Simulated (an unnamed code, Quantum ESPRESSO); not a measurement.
# Li3SI (invented, antiperovskite type): band edges in two programs, part 2 of 6

Aim: do two plane-wave programs agree on the gap, masses and deformation potentials of Li3SI (invented, antiperovskite type)?

Quantum ESPRESSO 7.5 and the unnamed code; DFT LDA, scalar-relativistic, plane waves, PseudoDojo norm-conserving pseudopotentials.

So far, gap on the ground-state mesh (eV): step 2 (ground state, Quantum ESPRESSO) 3.23.

## (3) Bands over the whole zone, Quantum ESPRESSO

Transport needs the bands over the whole zone. They are solved at fixed density on 12×12×12 points, with empty bands.

File nscf.in:

```
&CONTROL
  verbosity = 'high'
  calculation = 'nscf'
  prefix      = 'x'
  outdir      = './tmp'
  pseudo_dir  = './pseudo'
/
&SYSTEM
  nbnd = 22
  ibrav       = 0
  nat         = 5
  ntyp        = 3
  ecutwfc     = 74.0
  occupations = 'fixed'
/
&ELECTRONS
  diago_full_acc = .true.
  diago_thr_init = 1.0d-9
  conv_thr         = 1.0d-12
  mixing_beta      = 0.7
  electron_maxstep = 100
/
ATOMIC_SPECIES
 I     126.9045  I.upf
 S      32.0600  S.upf
 Li      6.9400  Li.upf
CELL_PARAMETERS angstrom
     4.610377000    0.000000000    0.000000000
     0.000000000    4.610377000    0.000000000
     0.000000000    0.000000000    4.610377000
ATOMIC_POSITIONS crystal
 I      0.000000000   0.000000000   0.000000000
 S      0.500000000   0.500000000   0.500000000
 Li     0.500000000   0.500000000   0.000000000
 Li     0.500000000   0.000000000   0.500000000
 Li     0.000000000   0.500000000   0.500000000
K_POINTS automatic
 12 12 12 0 0 0
```

The run is started by

```sh
$ OMP_NUM_THREADS=1 mpirun -n 4 pw.x -nk 4 -in nscf.in > nscf.out
```

Output:

```text
[banner, memory and clock lines left out]
Program PWSCF v.7.5

     Atomic positions and unit cell read from directory:
     ./tmp/x.save/

     Message from routine setup:
     using ibrav=0 with symmetry is DISCOURAGED, use correct ibrav instead

     G-vector sticks info

     bravais-lattice index     =            0
     lattice parameter (alat)  =       8.7123  a.u.
     unit-cell volume          =     661.3113 (a.u.)^3
     number of atoms/cell      =            5
     number of atomic types    =            3
     number of electrons       =        22.00
     number of Kohn-Sham states=           22
     kinetic-energy cutoff     =      74.0000  Ry
     charge density cutoff     =     296.0000  Ry
     Exchange-correlation= SLA  PW   NOGX NOGC
                           (   1   4   0   0   0   0   0)

     celldm(1)=   8.712350  celldm(2)=   0.000000  celldm(3)=   0.000000
     celldm(4)=   0.000000  celldm(5)=   0.000000  celldm(6)=   0.000000

     crystal axes: (cart. coord. in units of alat)
               a(1) = (   1.000000   0.000000   0.000000 )
               a(2) = (   0.000000   1.000000   0.000000 )
               a(3) = (   0.000000   0.000000   1.000000 )

     reciprocal axes: (cart. coord. in units 2 pi/alat)
               b(1) = (  1.000000  0.000000  0.000000 )
               b(2) = (  0.000000  1.000000  0.000000 )
               b(3) = (  0.000000  0.000000  1.000000 )

     PseudoPot. # 1 for I  read from file:
     ./pseudo/I.upf
     Pseudo is Norm-conserving + core correction, Zval =  7.0
     Using radial grid of 1182 points,  6 beta functions with:
                l(1) =   0
                l(2) =   0
                l(3) =   1
                l(4) =   1
                l(5) =   2
                l(6) =   2

     PseudoPot. # 2 for S  read from file:
     ./pseudo/S.upf
     Pseudo is Norm-conserving + core correction, Zval =  6.0
     Using radial grid of 1132 points,  6 beta functions with:
                l(1) =   0
                l(2) =   0
                l(3) =   1
                l(4) =   1
                l(5) =   2
                l(6) =   2

     PseudoPot. # 3 for Li read from file:
     ./pseudo/Li.upf
     Pseudo is Norm-conserving, Zval =  3.0
     Using radial grid of 1944 points,  4 beta functions with:
                l(1) =   0
                l(2) =   0
                l(3) =   1
                l(4) =   1

     atomic species   valence    mass     pseudopotential
     I                 7.00   126.90450     I ( 1.00)
     S                 6.00    32.06000     S ( 1.00)
     Li                3.00     6.94000     Li( 1.00)

     48 Sym. Ops., with inversion, found

   Cartesian axes

     site n.     atom                  positions (alat units)
         1        I      tau(   1) = (   0.0000000   0.0000000   0.0000000  )
         2        S      tau(   2) = (   0.5000000   0.5000000   0.5000000  )
         3        Li     tau(   3) = (   0.5000000   0.5000000   0.0000000  )
         4        Li     tau(   4) = (   0.5000000   0.0000000   0.5000000  )
         5        Li     tau(   5) = (   0.0000000   0.5000000   0.5000000  )

   Crystallographic axes

     site n.     atom                  positions (cryst. coord.)
         1        I      tau(   1) = (  0.0000000  0.0000000  0.0000000  )
         2        S      tau(   2) = (  0.5000000  0.5000000  0.5000000  )
         3        Li     tau(   3) = (  0.5000000  0.5000000  0.0000000  )
         4        Li     tau(   4) = (  0.5000000  0.0000000  0.5000000  )
         5        Li     tau(   5) = (  0.0000000  0.5000000  0.5000000  )

     number of k points=    84
                       cart. coord. in units 2pi/alat
        k(    1) = (   0.0000000   0.0000000   0.0000000), wk =   0.0011574
        k(    2) = (   0.0000000   0.0000000   0.0833333), wk =   0.0069444
        k(    3) = (   0.0000000   0.0000000   0.1666667), wk =   0.0069444
        k(    4) = (   0.0000000   0.0000000   0.2500000), wk =   0.0069444
        k(    5) = (   0.0000000   0.0000000   0.3333333), wk =   0.0069444
        k(    6) = (   0.0000000   0.0000000   0.4166667), wk =   0.0069444
        [...]

                       cryst. coord.
        k(    1) = (   0.0000000   0.0000000   0.0000000), wk =   0.0011574
        k(    2) = (   0.0000000   0.0000000   0.0833333), wk =   0.0069444
        k(    3) = (   0.0000000   0.0000000   0.1666667), wk =   0.0069444
        k(    4) = (   0.0000000   0.0000000   0.2500000), wk =   0.0069444
        k(    5) = (   0.0000000   0.0000000   0.3333333), wk =   0.0069444
        k(    6) = (   0.0000000   0.0000000   0.4166667), wk =   0.0069444
        [...]

     Dense  grid:    57051 G-vectors     FFT dimensions: (  48,  48,  48)

     The potential is recalculated from file :
     ./tmp/x.save/charge-density

     Starting wfcs are   14 randomized atomic wfcs +    8 random wfcs

     Band Structure Calculation
     Davidson diagonalization with overlap

     Computing kpt #:     1  of    21 on this pool

     Computing kpt #:     2  of    21 on this pool

     Computing kpt #:     3  of    21 on this pool

     Computing kpt #:     4  of    21 on this pool

     Computing kpt #:     5  of    21 on this pool

     Computing kpt #:     6  of    21 on this pool

     Computing kpt #:     7  of    21 on this pool

     Computing kpt #:     8  of    21 on this pool

     Computing kpt #:     9  of    21 on this pool

     Computing kpt #:    10  of    21 on this pool

     Computing kpt #:    11  of    21 on this pool

     Computing kpt #:    12  of    21 on this pool

     Computing kpt #:    13  of    21 on this pool

     Computing kpt #:    14  of    21 on this pool

     Computing kpt #:    15  of    21 on this pool

     Computing kpt #:    16  of    21 on this pool

     Computing kpt #:    17  of    21 on this pool

     Computing kpt #:    18  of    21 on this pool

     Computing kpt #:    19  of    21 on this pool

     Computing kpt #:    20  of    21 on this pool

     Computing kpt #:    21  of    21 on this pool

     ethr =  1.00E-09,  avg # of iterations = 36.2

     End of band structure calculation

          k = 0.0000 0.0000 0.0000 (  7123 PWs)   bands (ev):

   -40.9529 -40.9410 -40.9410  -9.2141  -7.6366   0.2499   0.2499   0.2499
     2.4031   2.4031   2.4031   6.4800   7.2212   7.2212  10.9671  10.9671
    10.9671  11.3600  11.3600  11.3600  12.6020  12.6020

          k = 0.0000 0.0000 0.0833 (  7084 PWs)   bands (ev):

   -40.9527 -40.9411 -40.9409  -9.2014  -7.6526   0.2517   0.2819   0.2819
     2.2883   2.3655   2.3655   6.6265   7.2286   7.3712  10.4384  10.4384
    11.0121  11.2426  12.0576  12.0576  12.3678  12.3678

          k = 0.0000 0.0000 0.1667 (  7076 PWs)   bands (ev):

   -40.9522 -40.9416 -40.9409  -9.1655  -7.6976   0.2582   0.3764   0.3764
     2.0094   2.2542   2.2542   6.9728   7.2492   7.8342   9.9352   9.9352
    10.9706  11.1466  11.8342  11.8342  12.3899  13.0669

          k = 0.0000 0.0000 0.2500 (  7104 PWs)   bands (ev):

   -40.9513 -40.9424 -40.9409  -9.1126  -7.7628   0.2721   0.5292   0.5292
     1.6823   2.0755   2.0755   7.2791   7.4030   8.5606   9.6196   9.6196
    10.6687  11.2280  11.2280  11.3698  12.1309  13.9281

     [... levels at further points cut ...]
          k =-0.5000-0.5000-0.5000 (  7088 PWs)   bands (ev):

   -40.9447 -40.9447 -40.9447  -8.7758  -7.9667   0.1903   0.1903   0.1903
     1.2743   1.2743   1.2743   9.4436   9.4436   9.4436   9.9309   9.9309
     9.9309  11.6668  11.6668  11.9888  14.7715  15.0308

     highest occupied, lowest unoccupied level (ev):     2.6649    5.8925

     XML data file, pseudopotentials, collected wavefunctions
```

This step gave:

```
gap on the band mesh : 3.228 eV
```

## (4) Effective masses, Quantum ESPRESSO

The curvature is taken from levels at small steps around each extremum, in 13 directions and at two step lengths.

bands.in, as its differences from nscf.in of step 3:

```diff
@@ -2,3 +2,3 @@
   verbosity = 'high'
-  calculation = 'nscf'
+  calculation = 'bands'
   prefix      = 'x'
@@ -36,3 +36,12 @@
  Li     0.000000000   0.500000000   0.500000000
-K_POINTS automatic
- 12 12 12 0 0 0
+K_POINTS crystal
+ 159
+   0.000000000 -0.500000000 -0.500000000 1
+   0.029350572 -0.500000000 -0.500000000 1
+   0.000000000 -0.470649428 -0.500000000 1
+   0.000000000 -0.500000000 -0.470649428 1
+   0.020753988 -0.479246012 -0.500000000 1
+   0.020753988 -0.520753988 -0.500000000 1
+   0.020753988 -0.500000000 -0.479246012 1
+   0.020753988 -0.500000000 -0.520753988 1
+      [... 151 more points cut here ...]
```

The run is started by

```sh
$ OMP_NUM_THREADS=1 mpirun -n 4 pw.x -nk 4 -in bands.in > bands.out
```

Output:

```text
[banner, memory and clock lines left out]
Program PWSCF v.7.5

     Atomic positions and unit cell read from directory:
     ./tmp/x.save/

     Message from routine setup:
     using ibrav=0 with symmetry is DISCOURAGED, use correct ibrav instead

     G-vector sticks info

     bravais-lattice index     =            0
     lattice parameter (alat)  =       8.7123  a.u.
     unit-cell volume          =     661.3113 (a.u.)^3
     number of atoms/cell      =            5
     number of atomic types    =            3
     number of electrons       =        22.00
     number of Kohn-Sham states=           22
     kinetic-energy cutoff     =      74.0000  Ry
     charge density cutoff     =     296.0000  Ry
     Exchange-correlation= SLA  PW   NOGX NOGC
                           (   1   4   0   0   0   0   0)

     celldm(1)=   8.712350  celldm(2)=   0.000000  celldm(3)=   0.000000
     celldm(4)=   0.000000  celldm(5)=   0.000000  celldm(6)=   0.000000

     crystal axes: (cart. coord. in units of alat)
               a(1) = (   1.000000   0.000000   0.000000 )
               a(2) = (   0.000000   1.000000   0.000000 )
               a(3) = (   0.000000   0.000000   1.000000 )

     reciprocal axes: (cart. coord. in units 2 pi/alat)
               b(1) = (  1.000000  0.000000  0.000000 )
               b(2) = (  0.000000  1.000000  0.000000 )
               b(3) = (  0.000000  0.000000  1.000000 )

     PseudoPot. # 1 for I  read from file:
     ./pseudo/I.upf
     Pseudo is Norm-conserving + core correction, Zval =  7.0
     Using radial grid of 1182 points,  6 beta functions with:
                l(1) =   0
                l(2) =   0
                l(3) =   1
                l(4) =   1
                l(5) =   2
                l(6) =   2

     PseudoPot. # 2 for S  read from file:
     ./pseudo/S.upf
     Pseudo is Norm-conserving + core correction, Zval =  6.0
     Using radial grid of 1132 points,  6 beta functions with:
                l(1) =   0
                l(2) =   0
                l(3) =   1
                l(4) =   1
                l(5) =   2
                l(6) =   2

     PseudoPot. # 3 for Li read from file:
     ./pseudo/Li.upf
     Pseudo is Norm-conserving, Zval =  3.0
     Using radial grid of 1944 points,  4 beta functions with:
                l(1) =   0
                l(2) =   0
                l(3) =   1
                l(4) =   1

     atomic species   valence    mass     pseudopotential
     I                 7.00   126.90450     I ( 1.00)
     S                 6.00    32.06000     S ( 1.00)
     Li                3.00     6.94000     Li( 1.00)

     48 Sym. Ops., with inversion, found

   Cartesian axes

     site n.     atom                  positions (alat units)
         1        I      tau(   1) = (   0.0000000   0.0000000   0.0000000  )
         2        S      tau(   2) = (   0.5000000   0.5000000   0.5000000  )
         3        Li     tau(   3) = (   0.5000000   0.5000000   0.0000000  )
         4        Li     tau(   4) = (   0.5000000   0.0000000   0.5000000  )
         5        Li     tau(   5) = (   0.0000000   0.5000000   0.5000000  )

   Crystallographic axes

     site n.     atom                  positions (cryst. coord.)
         1        I      tau(   1) = (  0.0000000  0.0000000  0.0000000  )
         2        S      tau(   2) = (  0.5000000  0.5000000  0.5000000  )
         3        Li     tau(   3) = (  0.5000000  0.5000000  0.0000000  )
         4        Li     tau(   4) = (  0.5000000  0.0000000  0.5000000  )
         5        Li     tau(   5) = (  0.0000000  0.5000000  0.5000000  )

     number of k points=   159
                       cart. coord. in units 2pi/alat
        k(    1) = (   0.0000000  -0.5000000  -0.5000000), wk =   0.0125786
        k(    2) = (   0.0293506  -0.5000000  -0.5000000), wk =   0.0125786
        k(    3) = (   0.0000000  -0.4706494  -0.5000000), wk =   0.0125786
        k(    4) = (   0.0000000  -0.5000000  -0.4706494), wk =   0.0125786
        k(    5) = (   0.0207540  -0.4792460  -0.5000000), wk =   0.0125786
        k(    6) = (   0.0207540  -0.5207540  -0.5000000), wk =   0.0125786
        [...]

                       cryst. coord.
        k(    1) = (   0.0000000  -0.5000000  -0.5000000), wk =   0.0125786
        k(    2) = (   0.0293506  -0.5000000  -0.5000000), wk =   0.0125786
        k(    3) = (   0.0000000  -0.4706494  -0.5000000), wk =   0.0125786
        k(    4) = (   0.0000000  -0.5000000  -0.4706494), wk =   0.0125786
        k(    5) = (   0.0207540  -0.4792460  -0.5000000), wk =   0.0125786
        k(    6) = (   0.0207540  -0.5207540  -0.5000000), wk =   0.0125786
        [...]

     Dense  grid:    57051 G-vectors     FFT dimensions: (  48,  48,  48)

     The potential is recalculated from file :
     ./tmp/x.save/charge-density

     Starting wfcs are   14 randomized atomic wfcs +    8 random wfcs

     Band Structure Calculation
     Davidson diagonalization with overlap

     Computing kpt #:     1  of    40 on this pool

     Computing kpt #:     2  of    40 on this pool

     Computing kpt #:     3  of    40 on this pool

     Computing kpt #:     4  of    40 on this pool

     Computing kpt #:     5  of    40 on this pool

     Computing kpt #:     6  of    40 on this pool

     Computing kpt #:     7  of    40 on this pool

     Computing kpt #:     8  of    40 on this pool

     Computing kpt #:     9  of    40 on this pool

     Computing kpt #:    10  of    40 on this pool

     Computing kpt #:    11  of    40 on this pool

     Computing kpt #:    12  of    40 on this pool

     Computing kpt #:    13  of    40 on this pool

     Computing kpt #:    14  of    40 on this pool

     Computing kpt #:    15  of    40 on this pool

     Computing kpt #:    16  of    40 on this pool

[...]
Computing kpt #:    33  of    40 on this pool

     Computing kpt #:    34  of    40 on this pool

     Computing kpt #:    35  of    40 on this pool

     Computing kpt #:    36  of    40 on this pool

     Computing kpt #:    37  of    40 on this pool

     Computing kpt #:    38  of    40 on this pool

     Computing kpt #:    39  of    40 on this pool

     Computing kpt #:    40  of    40 on this pool

     ethr =  1.00E-09,  avg # of iterations = 41.1

     End of band structure calculation

          k = 0.0000-0.5000-0.5000 (  7120 PWs)   bands (ev):

   -40.9449 -40.9448 -40.9448  -8.8825  -7.9293  -0.5350  -0.5350   1.3461
     1.6531   2.6649   2.6649   5.8925   7.6131   7.7546   7.7546  11.4669
    11.6478  11.6478  12.1256  13.2772  13.2772  13.4419

          k = 0.0294-0.5000-0.5000 (  7144 PWs)   bands (ev):

   -40.9449 -40.9448 -40.9448  -8.8816  -7.9296  -0.5312  -0.5312   1.3454
     1.6344   2.6542   2.6542   5.9235   7.6247   7.7641   7.7641  11.4685
    11.6491  11.6491  12.1223  13.2736  13.2736  13.4488

          k = 0.0000-0.4706-0.5000 (  7136 PWs)   bands (ev):

   -40.9452 -40.9448 -40.9444  -8.8834  -7.9292  -0.5309  -0.5267   1.3443
     1.6507   2.6542   2.6577   5.9063   7.6249   7.7655   7.7668  11.4383
    11.5592  11.6622  12.0914  13.1655  13.3389  13.4841

          k = 0.0000-0.5000-0.4706 (  7136 PWs)   bands (ev):

   -40.9452 -40.9448 -40.9444  -8.8834  -7.9292  -0.5309  -0.5267   1.3443
     1.6507   2.6542   2.6577   5.9063   7.6249   7.7655   7.7668  11.4383
    11.5592  11.6622  12.0914  13.1655  13.3389  13.4841

     [... levels at further points cut ...]
          k = 0.0339-0.5339-0.5339 (  7121 PWs)   bands (ev):

   -40.9454 -40.9447 -40.9442  -8.8838  -7.9293  -0.5221  -0.5046   1.3396
     1.6218   2.6112   2.6461   5.9681   7.6506   7.7825   7.8218  11.3797
    11.4933  11.6338  12.0270  13.1687  13.2845  13.5415

     XML data file, pseudopotentials, collected wavefunctions
```

Numbers from this step:

```yaml
gap: 3.228 eV
least_direct_gap_at_the_extrema: 3.228 eV
```

Principal masses from central differences at 0.008 and 0.03 1/Å; none where several bands meet, where no mass tensor could be fitted or where the gap at the point is too small for a parabola; 0.04 and 0.08 1/Å away from Γ, extrapolated to zero step, since the plane-wave count jumps with k. Band extrema:

```
      band  point  k1    k2    k3  valleys in the zone  degeneracy  E - E_VBM (eV)  direct gap there (eV)  m1 (m_e)  m2 (m_e)  m3 (m_e)  DOS mass of one valley (m_e)  conductivity mass (m_e)  non-parabolicity (1/eV)
conduction      M   0  -0.5  -0.5                    3           1           3.228                  3.228     0.195     0.442     0.442                         0.337                    0.311                        -
conduction      Γ   0     0     0                    1           1           3.815                  4.077     0.312     0.312     0.312                         0.312                    0.312                        -
   valence      M   0  -0.5  -0.5                    3           2               0                  3.228         -         -         -                             -                        -                        -
```

Cartesian directions of the cell. Directional masses, by row:

```
      band  point  branch from the edge  offset from the edge (eV)  m along 100 (m_e)  m along 010 (m_e)  m along 001 (m_e)  m along 110 (m_e)  m along 101 (m_e)  m along 011 (m_e)  m along 111 (m_e)
conduction      M                     1                          0              0.195              0.442              0.442              0.271              0.271              0.442              0.311
conduction      Γ                     1                          0              0.312              0.312              0.312              0.312              0.312              0.312              0.312
   valence      M                     1                          0               0.57              0.838              0.838               0.68               0.68                3.4               1.28
   valence      M                     2                          0               0.57               0.57               0.57               0.57               0.57              0.377              0.425
```

The refined gap is 3.228 eV, within a few meV of the value on the ground-state mesh. Spin–orbit coupling is left out, and with these heavy atoms it can move the edges and change the masses.

[end of part 2 of 6]

[Launcher and loader lines and one remark on files are left out of these logs.]

[Logs are printed without paths, hosts, clocks, repeated set-up lines and the standing remarks that a program may print on its own settings, such as how far it seeks lower states.]

[Hosts, paths, dates, database ids (printed as entryN), source tags and the programs' standing remarks are cut or masked in the printed files.]
